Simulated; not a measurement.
**Zn(0001) / 3 layers Tc(0001) / Zn(0001): conductance against the plane-wave cutoff**

A convergence study of Zn(0001) / 3 layers Tc(0001) / Zn(0001) over the plane-wave cutoff.

Main program and level: unnamed code; plane-wave DFT, PBE, PAW files; ballistic transport by layer matching (Landauer), zero bias.

### 1. The starting structure

The cell holds 12 atoms: 9 Zn and 3 Tc. Its edges and angles: a = 2.665 Å, b = 2.665 Å, c = 29.235 Å, α = 90.0°, β = 90.0°, γ = 120.0°. It derives from Zn and Tc. Regions: lead, 9 atoms (9 Zn); films, 3 atoms (3 Tc). The structure is stacked along c, and the current runs across the ab planes.

### 2. Rung 1

This rung of a ladder sets the plane-wave cutoff to 150 eV, coarser than advised. Energies from -0.27 to 0.27 eV in steps of 0.036 eV cover the slope of the Fermi function at 300 K, so the program can form a conductance.

input.yaml reads:

```yaml
crystal:
  lattice:
    - [2.6648, 0.0, 0.0]
    - [-1.3324, 2.307784496, 0.0]
    - [0.0, 0.0, 29.2347349827]
  atoms:
    - { symbol: Zn, position: [0.3333333333, 0.6666666667, 0.0423015636] }
    - { symbol: Zn, position: [0.6666666667, 0.3333333333, 0.1269046907] }
    - { symbol: Zn, position: [0.3333333333, 0.6666666667, 0.2115078178] }
    - { symbol: Zn, position: [0.6666666667, 0.3333333333, 0.2961109449] }
    - { symbol: Tc, position: [0.3333333333, 0.6666666667, 0.3781744845] }
    - { symbol: Tc, position: [0.6666666667, 0.3333333333, 0.4576984364] }
    - { symbol: Tc, position: [0.3333333333, 0.6666666667, 0.5372223884] }
    - { symbol: Zn, position: [0.6666666667, 0.3333333333, 0.619285928] }
    - { symbol: Zn, position: [0.3333333333, 0.6666666667, 0.7038890551] }
    - { symbol: Zn, position: [0.6666666667, 0.3333333333, 0.7884921822] }
    - { symbol: Zn, position: [0.3333333333, 0.6666666667, 0.8730953093] }
    - { symbol: Zn, position: [0.6666666667, 0.3333333333, 0.9576984364] }
kpoints:
  mp_grid: { grid: [14, 14, 1] }
hamiltonian:
  xc: pbe
scf:
  occupations: { method: fermi_dirac, width: 0.1 }
output:
  transmission:
    leads: [[0, 2]]
    kmesh: [20, 20]
    e_range: [-0.27, 0.27]
    de: 0.036
basis:
  ecutwfc: 150
```

Launch:

```sh
> dft run input.yaml --threads 4 --pin off --max-ram 8192MiB --backend cpu --events-out ev --progress --plain --runs-dir out
```

Numbers of over 12 decimals in the logs are rounded to 6 here.

What it wrote:

```text
Warning: basis.ecutwfc = 150 eV is below the records' recommended 500 eV, and the density's cutoff is lower with it unless basis.ecutrho_ratio is high enough to keep the records' density cutoff: compare with a run at a higher cutoff
Warning: basis.ecutrho_ratio 4 (ecutrho = 600 eV, dense FFT grid 12×12×120): the grid does not resolve the core-correction charge of Zn (measure 0.74 e/Å^2.5), Tc (0.17); warned from 0.08. The energy and each atom's force then go with where the atoms sit on the grid: [figures from the program's tests cut] If this deck is also warned that a cutoff or its ratio is below what is recommended, mend that before anything be [...]
Engine: dft, aarch64-unknown-linux-gnu
Pseudopotentials: kind: paw
Pseudopotential: Zn, paw, valence charge 12, recommended cutoff 420 eV (normal), Zn.paw
Pseudopotential: Tc, paw, valence charge 15, recommended cutoff 500 eV (normal), Tc.paw
Functional definition: PBE
  parameter kappa = 0.804
  parameter beta = 0.066725
  exchange = pbe_x(kappa = kappa, mu = beta*pi^2/3)
  correlation = pbe_c(beta = beta)
Crystal: 12 atoms, lattice volume = 179.787 Å³
Basis set: ecut = 150 eV, 785 PW (Γ)
Bands: 92, of which v1, the nominal top of the filled ones, is band 77 counted from 1 (76 counted from 0)
Symmetry: 12 space group operations
Space group: P-6m2 (ITA 187), of the structure as read, at distance tolerance 5.6e-5 Å
k-points: 24 of 196 (time reversal used)
Non-local potential: Zn, projectors of the file, l = 0: 2, l = 1: 2, l = 2: 3, l = 3: 1
Non-local potential: Tc, projectors of the file, l = 0: 3, l = 1: 3, l = 2: 2, l = 3: 2
PAW form: soft (Blöchl's): semilocal exchange-correlation on the pseudo side does not see the compensation charge
PAW one-centre angular grid: Zn, 590 points (default); XC on 64 Gauss nodes
PAW one-centre angular grid: Tc, 590 points (default); XC on 64 Gauss nodes
Initial density: superposition of atomic densities (chi_scale 0.1, normalization cell, long waves of neutral atoms (reshape's long-wave potential 13.52 eV rms, cloud 2.69 Å wide))
Initial wavefunctions: pseudopotential atomic-orbital guess
Functional: x = pbe(κ = 0.804, μ = 0.219515), c = pbe(β = 0.066725)
SCF iter   1: F=—  HF=-45732.084603 eV  |F-HF|=—  |Δ(HF+E_count)|=         —  Δρ=4.36e-1  dr2=2.18e2  ethr=3.10e-3  ⟨swp⟩=6.1  Hψ=8211  notcnv=0  defer=20
preconditioner: auto → LDOS  [metal: Δε(μ)=0.063 eV  Ē_g=8.960 eV  σ=0.100 eV  W_gap=0.16  n_scr=24 (ndim 8)  ℏωp=31.5 eV  f_vac=0.040  D(μ)=3.79/eV (n_scr^D=18)  β→1.0]
SCF iter   2: F=—  HF=-45642.534123 eV  |F-HF|=—  |Δ(HF+E_count)|=    8.96e1  Δρ=3.08e-1  dr2=1.41e2  ethr=3.10e-3  ⟨swp⟩=3.8  Hψ=6522  notcnv=0  defer=93
SCF iter   3: F=—  HF=-45579.546441 eV  |F-HF|=—  |Δ(HF+E_count)|=    6.30e1  Δρ=5.98e-2  dr2=3.80e0  ethr=3.10e-3  ⟨swp⟩=3.1  Hψ=6533  notcnv=0  defer=58
SCF iter   4: F=—  HF=-45578.294783 eV  |F-HF|=—  |Δ(HF+E_count)|=    1.25e0  Δρ=9.88e-3  dr2=8.14e-1  ethr=2.49e-3  ⟨swp⟩=2.1  Hψ=4412  notcnv=0  defer=55
SCF iter   5: F=—  HF=-45578.247227 eV  |F-HF|=—  |Δ(HF+E_count)|=   4.76e-2  Δρ=4.80e-3  dr2=3.75e-2  ethr=5.32e-4  ⟨swp⟩=1.0  Hψ=2545  notcnv=0  defer=55
SCF iter   6: F=—  HF=-45578.238002 eV  |F-HF|=—  |Δ(HF+E_count)|=   9.22e-3  Δρ=4.55e-4  dr2=1.17e-3  ethr=2.45e-5  ⟨swp⟩=2.0  Hψ=3441  notcnv=0  defer=55
SCF iter   7: F=—  HF=-45578.237757 eV  |F-HF|=—  |Δ(HF+E_count)|=   2.46e-4  Δρ=1.67e-4  dr2=4.00e-5  ethr=7.64e-7  ⟨swp⟩=2.0  Hψ=3262  notcnv=0  defer=55
SCF iter   8: F=—  HF=-45578.237746 eV  |F-HF|=—  |Δ(HF+E_count)|=   1.08e-5  Δρ=4.33e-5  dr2=5.23e-6  ethr=2.62e-8  ⟨swp⟩=2.0  Hψ=3729  notcnv=0  defer=55
SCF iter   9: F=—  HF=-45578.237745 eV  |F-HF|=—  |Δ(HF+E_count)|=   1.17e-6  Δρ=1.30e-5  dr2=2.44e-7  ethr=3.42e-9  ⟨swp⟩=2.1  Hψ=3411  notcnv=0  defer=55
SCF iter  10: F=-45578.237745 eV  HF=-45578.237745 eV  |F-HF|=3.03e-8  |Δ(HF+E_count)|=   6.89e-8  Δρ=1.88e-6  dr2=3.38e-8  ethr=6.54e-11  ⟨swp⟩=9.0  Hψ=6809  notcnv=0
SCF 1 converged in 10 iterations: F = -45578.237745 eV  dr2 = 3.38e-8
  greatest PAW one-centre occupation: 1.018 electrons in one spin orbital (limit 2), on the Zn atom at site 0 (counted from 0), in its partial waves of l = 2
transmission: 190 of 1892 steps passed
transmission: 379 of 1892 steps passed
[...]
transmission: 1892 of 1892 steps passed
SCF converged after 10 iterations
Free energy (F): -45578.237745 eV
Harris-Foulkes:  -45578.237745 eV  (|F-HF|=3.03e-8)
Internal energy: -45578.075771 eV  (E = F + TS)
E sigma→0 (E₀):  -45578.156758 eV
Entropy (-TS):   -0.161974 eV (-13.498 meV/atom)
Fermi energy:    13.887637 eV
--- Per-component energies (eV) ---
  E_band       = -572.625443
  E_kinetic    = 3397.525943
  E_local      = -21358.628058  (includes V_loc(G=0)·N_el)
  E_nonlocal   = 6172.927790
  E_hartree    = 8615.588453
  E_xc         = -2024.169559
  E_vxc        = -1446.306365  (∫ρ·V_xc dr)
  E_paw        = -26399.719395  (= ΣΔE_a)
  E_vpaw       = -4572.083815  (= ΣTr[D̂ρ^β])
  E_aug_tail   = 2.746345  (compensation charges beyond the density's cutoff)
  E_ewald      = -13984.347291
  E_smearing   = -0.161974  (= −TS)
  E_closure    = 0.000000  (closes the sum)
  Σ components = -45578.237745   (vs F -45578.237745, Δ=0.00e0)
--- Band table (eV; the first three rows and the last of 24) ---
  k-point 0: bands = [... 73 lower, 11.7218, 11.7218, 11.7882, 11.7882, 11.8717, 11.9184, 13.6384, 14.8804, ... 11 higher]
  k-point 1: bands = [... 73 lower, 11.4756, 11.7668, 11.8166, 11.8305, 12.0325, 12.0557, 13.4973, 14.5708, ... 11 higher]
  k-point 2: bands = [... 73 lower, 11.6150, 11.6744, 12.2900, 12.3530, 12.4153, 12.8776, 13.5034, 14.4581, ... 11 higher]
  k-point 23: bands = [... 73 lower, 13.9052, 14.0140, 14.1831, 14.3578, 14.4526, 15.1135, 15.3529, 15.4677, ... 11 higher]
--- Transmission ---
  basis      : 19 plane waves across, 43 finite elements along
  points     : 44, standing for a mesh of 20 x 20
  filling    : by the input's occupations and mesh, since the crystals that have channels conduct as metals do. If one of these is a semiconductor, that mesh has misplaced its level
  energies   : 16 from -0.270000 to 0.270000 eV about the Fermi level, 0.036000 eV apart; the leads are filled to 0.000000 eV, and channels, transmission and decay are at 0.018000 eV
  crystal 0  : Zn2, at the sites [0, 2], period 4.9467 Å, over 22.26 Å; its Hamiltonian steps by up to 26.4 meV: too much for a lead, lay more layers or, if its atoms are ordered, name the step of that order
    offset         : up to 0.0000 Å between an atom of the period and one for which it stands
    filled         : the energies don't show the level at which it is neutral, so that its conductances can be far off (widen output.transmission.e_range or lay more layers, and without a second SCF fill by fermi_dirac at their temperature on more k-points)
    channels       : 9.025000e-1 a spin
    conductance    : 1.1495e15 S/m² at 300 K; may be off by some 0.0 % by where its bands' edges are placed, 11.0 % from the k-mesh
    slowest decay  : 0.0038 /Å at (0.4000, 0.2000)
  junction   : crystal 0 to crystal 0, -0.70 to 23.59 Å
    transmission   : 3.109675e-1 a spin
    conductance    : 3.9215e14 S/m² at 300 K (3.8039e14 on every other point, 3.9209e14 on every other energy)
    error estimate : 0.0 % from the energy spacing and 0.0 % from band edges of the leads and from resonances (wavevectors taken as independent; lower de), 13.1 % from the k-mesh, 1.1 % from the steps of its leads' Hamiltonians or their offsets (lay more layers)
    resistance     : 1.6801e-3 Ω µm² beyond half of each lead's own
```

Elapsed: 12 s, on 4 threads of Arm Neoverse V1, shared host; peak memory 0.42 GiB.

Reading the cycles: dr2 is the Hartree energy of the density residual (eV), the measure of convergence; HF is the Harris–Foulkes estimate of the energy, which meets the free energy F at convergence.

The run finished; it serves as a test, and its numbers are not taken as the result.

### 3. Rung 2

This rung of a ladder sets the plane-wave cutoff to 200 eV, coarser than advised.

Edit input.yaml of step 2 so:

```diff
@@ -31,2 +31,2 @@
 basis:
-  ecutwfc: 150
+  ecutwfc: 200
```

What it wrote:

```text
[...]
Crystal: 12 atoms, lattice volume = 179.787 Å³
Basis set: ecut = 200 eV, 1105 PW (Γ)
Bands: 92, of which v1, the nominal top of the filled ones, is band 77 counted from 1 (76 counted from 0)
Symmetry: 12 space group operations
[...]
k-points: 24 of 196 (time reversal used)
[...]
SCF iter   1: F=—  HF=-45966.241722 eV  |F-HF|=—  |Δ(HF+E_count)|=         —  Δρ=1.83e-1  dr2=2.78e2  ethr=3.10e-3  ⟨swp⟩=5.7  Hψ=7174  notcnv=0  defer=14
[...]
SCF iter  11: F=-45933.433329 eV  HF=-45933.433329 eV  |F-HF|=2.85e-8  |Δ(HF+E_count)|=   5.83e-9  Δρ=1.69e-6  dr2=2.99e-8  ethr=6.54e-11  ⟨swp⟩=8.5  Hψ=6710  notcnv=0
SCF 1 converged in 11 iterations: F = -45933.433329 eV  dr2 = 2.99e-8
[...]
transmission: 190 of 1892 steps passed
transmission: 379 of 1892 steps passed
[...]
transmission: 1892 of 1892 steps passed
SCF converged after 11 iterations
Free energy (F): -45933.433329 eV
[...]
Internal energy: -45933.210819 eV  (E = F + TS)
E sigma→0 (E₀):  -45933.322074 eV
Entropy (-TS):   -0.222510 eV (-18.542 meV/atom)
Fermi energy:    13.717064 eV
[...]
--- Band table (eV; the first three rows and the last of 24) ---
  k-point 0: bands = [... 73 lower, 12.4668, 12.4668, 12.8243, 12.8243, 13.5559, 13.5559, 13.7091, 14.7426, ... 11 higher]
  k-point 1: bands = [... 73 lower, 12.4980, 12.8221, 12.8961, 13.0889, 13.2007, 13.2294, 13.6616, 14.5342, ... 11 higher]
  k-point 2: bands = [... 73 lower, 12.2877, 12.4493, 12.7428, 13.0602, 13.0717, 13.5349, 13.5526, 14.3135, ... 11 higher]
  k-point 23: bands = [... 73 lower, 13.7900, 13.8243, 13.9885, 14.0902, 14.4594, 15.0653, 15.0930, 15.3173, ... 11 higher]
--- Transmission ---
  basis      : 31 plane waves across, 43 finite elements along
  points     : 44, standing for a mesh of 20 x 20
[...]
filled         : 95.6 meV over the level at which it is neutral
    channels       : 7.975000e-1 a spin
[...]
slowest decay  : 0.0348 /Å at (0.3000, 0.0500)
  junction   : crystal 0 to crystal 0, -0.70 to 23.59 Å
    transmission   : 5.154161e-1 a spin
[...]
resistance     : 5.8603e-4 Ω µm² beyond half of each lead's own
```

Wall time 16 s (4 threads); peak memory 0.48 GiB; 50 s of CPU time.

The run finished; it serves as a test, and its numbers are not taken as the result.

### 4. Rung 3

This rung of a ladder sets the plane-wave cutoff to 250 eV, coarser than advised.

Edit input.yaml of step 3 so:

```diff
@@ -31,2 +31,2 @@
 basis:
-  ecutwfc: 200
+  ecutwfc: 250
```

What it wrote:

```text
[...]
Crystal: 12 atoms, lattice volume = 179.787 Å³
Basis set: ecut = 250 eV, 1617 PW (Γ)
Bands: 92, of which v1, the nominal top of the filled ones, is band 77 counted from 1 (76 counted from 0)
Symmetry: 12 space group operations
[...]
k-points: 24 of 196 (time reversal used)
[...]
SCF iter   1: F=—  HF=-46048.565289 eV  |F-HF|=—  |Δ(HF+E_count)|=         —  Δρ=9.49e-2  dr2=6.91e2  ethr=3.10e-3  ⟨swp⟩=5.7  Hψ=7154  notcnv=0  defer=18
[...]
SCF iter  12: F=-46036.725357 eV  HF=-46036.725357 eV  |F-HF|=2.37e-8  |Δ(HF+E_count)|=   3.94e-9  Δρ=2.35e-6  dr2=2.09e-8  ethr=6.54e-11  ⟨swp⟩=8.8  Hψ=6594  notcnv=0
SCF 1 converged in 12 iterations: F = -46036.725357 eV  dr2 = 2.09e-8
[...]
transmission: 181 of 1804 steps passed
transmission: 361 of 1804 steps passed
[...]
transmission: 1804 of 1804 steps passed
SCF converged after 12 iterations
Free energy (F): -46036.725357 eV
[...]
Internal energy: -46036.525887 eV  (E = F + TS)
E sigma→0 (E₀):  -46036.625622 eV
Entropy (-TS):   -0.199470 eV (-16.622 meV/atom)
Fermi energy:    13.757240 eV
[...]
--- Band table (eV; the first three rows and the last of 24) ---
  k-point 0: bands = [... 73 lower, 12.1298, 12.2060, 12.2665, 12.2665, 12.6778, 12.6778, 13.8158, 14.7085, ... 11 higher]
  k-point 1: bands = [... 73 lower, 12.1104, 12.2486, 12.3026, 12.4350, 12.4372, 12.7277, 13.6788, 14.5195, ... 11 higher]
  k-point 2: bands = [... 73 lower, 11.9599, 12.0868, 12.4591, 12.7258, 12.8748, 13.1489, 13.4652, 14.3184, ... 11 higher]
  k-point 23: bands = [... 73 lower, 13.8034, 13.8640, 14.0913, 14.0927, 14.3977, 15.2337, 15.2376, 15.3655, ... 11 higher]
--- Transmission ---
  basis      : 31 plane waves across, 41 finite elements along
  points     : 44, standing for a mesh of 20 x 20
[...]
filled         : 10.6 meV over the level at which it is neutral
    channels       : 6.925000e-1 a spin
[...]
slowest decay  : 0.0308 /Å at (0.3500, 0.2000)
  junction   : crystal 0 to crystal 0, -0.70 to 23.59 Å
    transmission   : 3.433795e-1 a spin
[...]
resistance     : 1.0663e-3 Ω µm² beyond half of each lead's own
```

It took 18 s on 4 threads; peak memory 0.53 GiB; 59 s of CPU time.

The run finished; it serves as a test, and its numbers are not taken as the result.

### 5. Rung 4

This rung of a ladder sets the plane-wave cutoff to 300 eV, coarser than advised.

Edit input.yaml of step 4 so:

```diff
@@ -31,2 +31,2 @@
 basis:
-  ecutwfc: 250
+  ecutwfc: 300
```

What it wrote:

```text
[...]
Crystal: 12 atoms, lattice volume = 179.787 Å³
Basis set: ecut = 300 eV, 2147 PW (Γ)
Bands: 92, of which v1, the nominal top of the filled ones, is band 77 counted from 1 (76 counted from 0)
Symmetry: 12 space group operations
[...]
k-points: 24 of 196 (time reversal used)
[...]
SCF iter   1: F=—  HF=-46069.831194 eV  |F-HF|=—  |Δ(HF+E_count)|=         —  Δρ=8.40e-2  dr2=9.65e2  ethr=3.10e-3  ⟨swp⟩=5.6  Hψ=7274  notcnv=0  defer=23
[...]
SCF iter  12: F=-46059.626042 eV  HF=-46059.626042 eV  |F-HF|=8.95e-8  |Δ(HF+E_count)|=   1.01e-8  Δρ=6.43e-6  dr2=5.01e-8  ethr=6.54e-11  ⟨swp⟩=8.8  Hψ=6642  notcnv=0
SCF 1 converged in 12 iterations: F = -46059.626042 eV  dr2 = 5.01e-8
[...]
transmission: 178 of 1760 steps passed
transmission: 354 of 1760 steps passed
[...]
transmission: 1760 of 1760 steps passed
SCF converged after 12 iterations
Free energy (F): -46059.626042 eV
[...]
Internal energy: -46059.423391 eV  (E = F + TS)
E sigma→0 (E₀):  -46059.524716 eV
Entropy (-TS):   -0.202651 eV (-16.888 meV/atom)
Fermi energy:    13.734437 eV
[...]
--- Band table (eV; the first three rows and the last of 24) ---
  k-point 0: bands = [... 73 lower, 12.1271, 12.2538, 12.2597, 12.2597, 12.4841, 12.4841, 13.7738, 14.5106, ... 11 higher]
  k-point 1: bands = [... 73 lower, 12.1242, 12.2821, 12.3007, 12.3859, 12.4312, 12.6569, 13.6606, 14.3867, ... 11 higher]
  k-point 2: bands = [... 73 lower, 12.0363, 12.1511, 12.4567, 12.8036, 12.9091, 13.1774, 13.4725, 14.2088, ... 11 higher]
  k-point 23: bands = [... 73 lower, 13.7914, 13.8247, 14.0595, 14.0770, 14.3750, 15.1320, 15.1544, 15.3580, ... 11 higher]
--- Transmission ---
  basis      : 37 plane waves across, 40 finite elements along
  points     : 44, standing for a mesh of 20 x 20
[...]
filled         : 41.3 meV under the level at which it is neutral
    channels       : 7.525000e-1 a spin
[...]
slowest decay  : 0.0296 /Å at (0.3500, 0.0500)
  junction   : crystal 0 to crystal 0, -0.70 to 23.59 Å
    transmission   : 3.902853e-1 a spin
[...]
resistance     : 1.0095e-3 Ω µm² beyond half of each lead's own
```

Elapsed: 21 s, on 4 threads; peak memory 0.59 GiB.

The run finished; it serves as a test, and its numbers are not taken as the result.

### 6. Rung 5

This rung of a ladder sets the plane-wave cutoff to 360 eV, coarser than advised.

Edit input.yaml of step 5 so:

```diff
@@ -31,2 +31,2 @@
 basis:
-  ecutwfc: 300
+  ecutwfc: 360
```

What it wrote:

```text
[...]
Crystal: 12 atoms, lattice volume = 179.787 Å³
Basis set: ecut = 360 eV, 2689 PW (Γ)
Bands: 92, of which v1, the nominal top of the filled ones, is band 77 counted from 1 (76 counted from 0)
Symmetry: 12 space group operations
[...]
k-points: 24 of 196 (time reversal used)
[...]
SCF iter   1: F=—  HF=-46074.570833 eV  |F-HF|=—  |Δ(HF+E_count)|=         —  Δρ=8.54e-2  dr2=1.06e3  ethr=3.10e-3  ⟨swp⟩=5.7  Hψ=7479  notcnv=0  defer=16
[...]
SCF iter  13: F=-46064.246186 eV  HF=-46064.246186 eV  |F-HF|=4.10e-8  |Δ(HF+E_count)|=   2.65e-9  Δρ=3.07e-6  dr2=3.11e-8  ethr=6.54e-11  ⟨swp⟩=9.0  Hψ=6666  notcnv=0
SCF 1 converged in 13 iterations: F = -46064.246186 eV  dr2 = 3.11e-8
[...]
transmission: 178 of 1760 steps passed
transmission: 353 of 1760 steps passed
[...]
transmission: 1760 of 1760 steps passed
SCF converged after 13 iterations
Free energy (F): -46064.246186 eV
[...]
Internal energy: -46064.041913 eV  (E = F + TS)
E sigma→0 (E₀):  -46064.144050 eV
Entropy (-TS):   -0.204274 eV (-17.023 meV/atom)
Fermi energy:    13.734301 eV
[...]
--- Band table (eV; the first three rows and the last of 24) ---
  k-point 0: bands = [... 73 lower, 12.1484, 12.2807, 12.3138, 12.3138, 12.5699, 12.5699, 13.7804, 14.5476, ... 11 higher]
  k-point 1: bands = [... 73 lower, 12.1360, 12.3173, 12.3220, 12.4492, 12.4739, 12.7312, 13.6686, 14.4051, ... 11 higher]
  k-point 2: bands = [... 73 lower, 12.0671, 12.1742, 12.4679, 12.8159, 12.9201, 13.2187, 13.4768, 14.2141, ... 11 higher]
  k-point 23: bands = [... 73 lower, 13.7898, 13.8254, 14.0610, 14.0699, 14.3724, 15.1336, 15.1536, 15.3413, ... 11 higher]
--- Transmission ---
  basis      : 43 plane waves across, 40 finite elements along
  points     : 44, standing for a mesh of 20 x 20
[...]
filled         : 56.7 meV under the level at which it is neutral
    channels       : 7.225000e-1 a spin
[...]
slowest decay  : 0.0275 /Å at (0.3500, 0.0500)
  junction   : crystal 0 to crystal 0, -0.70 to 23.59 Å
    transmission   : 3.632813e-1 a spin
[...]
resistance     : 1.1058e-3 Ω µm² beyond half of each lead's own
```

It took 29 s on 4 threads; peak memory 0.69 GiB.

The run finished; it serves as a test, and its numbers are not taken as the result.

(Continued in part 2 of 2.)

[Logs are printed without paths, hosts, clocks, repeated set-up lines and the standing remarks that a program may print on its own settings, such as how far it seeks lower states.]

[Hosts, paths, dates, database ids (printed as entryN), source tags and the programs' standing remarks are cut or masked in the printed files.]
